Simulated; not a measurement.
Computed results, one entry a study.

### The 1T-TaS2 bilayer (AA) between two gates

The cell holds 6 atoms: 4 S and 2 Ta. Its edges and angles: a = 3.288 Å, b = 3.288 Å, c = 48.698 Å, α = 90.0°, β = 90.0°, γ = 120.0°. Regions: layer 1: 1T-TaS2, 3 atoms (2 S and 1 Ta); layer 2: 1T-TaS2, 3 atoms (2 S and 1 Ta). Vacuum lies along c.

```xyz
6
Lattice="3.2879 0.0000 0.0000 -1.6439 2.8474 0.0000 0.0000 0.0000 48.6982" Properties=species:S:1:pos:R:3
S     1.6439    0.9491   20.0000
Ta    0.0000    0.0000   21.5517
S     0.0000    1.8983   23.0927
S     1.6439    0.9491   25.6055
Ta    0.0000    0.0000   27.1465
S     0.0000    1.8983   28.6982
```

- method: plane-wave DFT, PBEsol-D3(BJ), built-in PAW (and 2 further levels or steps)
- program: unnamed code
- settings of one run: cutoff 420 eV, 48×48×1 k-mesh, Fermi-Dirac occupations, smearing width 0.02585 eV, 2 layers, stack 1T-TaS2 bilayer (AA), gates two, alike, added electrons 0, PAW set soft 2, distance from the layer to a gate 5 Å
- cost: 10 runs, 26 min in all on 4 threads of Arm Neoverse V1, shared host (the runs of this entry)
- notes: The program’s warnings: xc potential rough in thin density. The first relaxation ran with spin and lost its moment, and the later runs have none; other magnetic states were not tried. Spin-orbit coupling is left out, which matters for the bands of elements this heavy.
- gap with uncharged gates: none
- gate voltage at 10×10¹³ holes per cm²: -3.68 V
- gate voltage at 10×10¹³ electrons per cm²: +3.60 V
- total capacitance near 6.5×10¹³ holes per cm²: 4.34 µF/cm²

Putting 10×10¹³ holes per cm² on the layer takes -3.68 V on the gates; how far the Fermi level moves against the bands is taken for single layers without spin and with an even electron count alone. Plates 5 Å apart on both sides would give 3.54 µF/cm² in vacuum; the computed total runs from 4.3 to 4.47 µF/cm². A value over that of the plates means that the screening charge has its centre outside the outer atoms; a low density of states works the other way.

[Logs are printed without paths, hosts, clocks, repeated set-up lines and the standing remarks that a program may print on its own settings, such as how far it seeks lower states.]

[Hosts, paths, dates, database ids (printed as entryN), source tags and the programs' standing remarks are cut or masked in the printed files.]

[Maps of the electrostatic potential energy from the program leave out the sawtooth potential of an applied field or a dipole correction, so their vacuum need not be flat; planar profiles and work functions include it.]
